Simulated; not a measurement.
Entries from a set of simulations; values are calculated unless marked as measured.

## Zn2W in the AlB2 type: Migdal–Eliashberg transition temperature

Symmetry: P6/mmm, No. 191, hexagonal system. The conventional cell has a = 4.290 Å, b = 4.290 Å, c = 2.763 Å, α = 90.00°, β = 90.00°, γ = 120.00°. Nearest to W lie 2 W at 2.76 Å and 12 Zn at 2.84 Å. Nearest to Zn lie 5 Zn at 2.48 to 2.76 Å and 6 W at 2.84 Å. Farther neighbours are not listed.

* method: DFT PBE, scalar-relativistic, plane waves, PAW; PAW set soft_1
* program: unnamed code
* settings of one run: cutoff 420 eV, 6×6×9 k-mesh, Methfessel-Paxton occupations, smearing width 0.2 eV, 18×18×20 scattering mesh, 3×3×3 q-mesh, PAW set soft 1
* cost: 7 runs, 28 min in all on 4 threads of Intel Xeon Platinum 8259CL at 2.50GHz (Skylake/Cascade Lake), shared host (the runs of this entry)
* notes: The structure was built from a prototype and need not be the compound’s stable phase. The program’s warnings: phonon interpolation lacks quadrupole term. No spin–orbit coupling, which matters for W. The structure is a hand-built model. By the run’s own test λ is not converged in the fine mesh: it moves by 2 % between the two finest, and by up to 12 % in the other runs. The run’s transport test calls it not converged in the mesh; ρ(300 K) moves by 2 % in the component that moves most. These meshes are coarse. The compound is a prototype filled by a generator; whether it can be made, and whether it orders so, was not tested. μ* is a typed number, phonons are harmonic, and spin fluctuations are left out; at μ* = 0.13 McMillan’s formula turns 1 % in λ into about 4.3 % in Tc.
* meshes: q 3×3×3, k 6×6×9, scattering 18×18×20
* coupling constant λ: 0.548
* log mean phonon energy ħω_log: 11.3 meV
* Allen–Dynes Tc at μ* = 0.1: 2.28 K
* Allen–Dynes Tc at μ* = 0.13: 1.5 K
* anisotropic Eliashberg Tc at μ* = 0.1: 2.45 K
* anisotropic Eliashberg Tc at μ* = 0.13: 1.67 K

In the last run (PBE, q 3×3×3, k 6×6×9, scattering 18×18×20), with λ = 0.55 and ħω_log = 11.3 meV, Tc at μ* = 0.13 is 1.5 K by McMillan's formula, 1.5 K by Allen and Dynes's and 1.7 K by the anisotropic Eliashberg equations. Raising μ* from 0.10 to 0.16 lowers the Allen–Dynes value from 2.3 to 0.89 K.

[Hosts, paths, dates, database ids (printed as entryN), source tags and the programs' standing remarks are cut or masked in the printed files.]
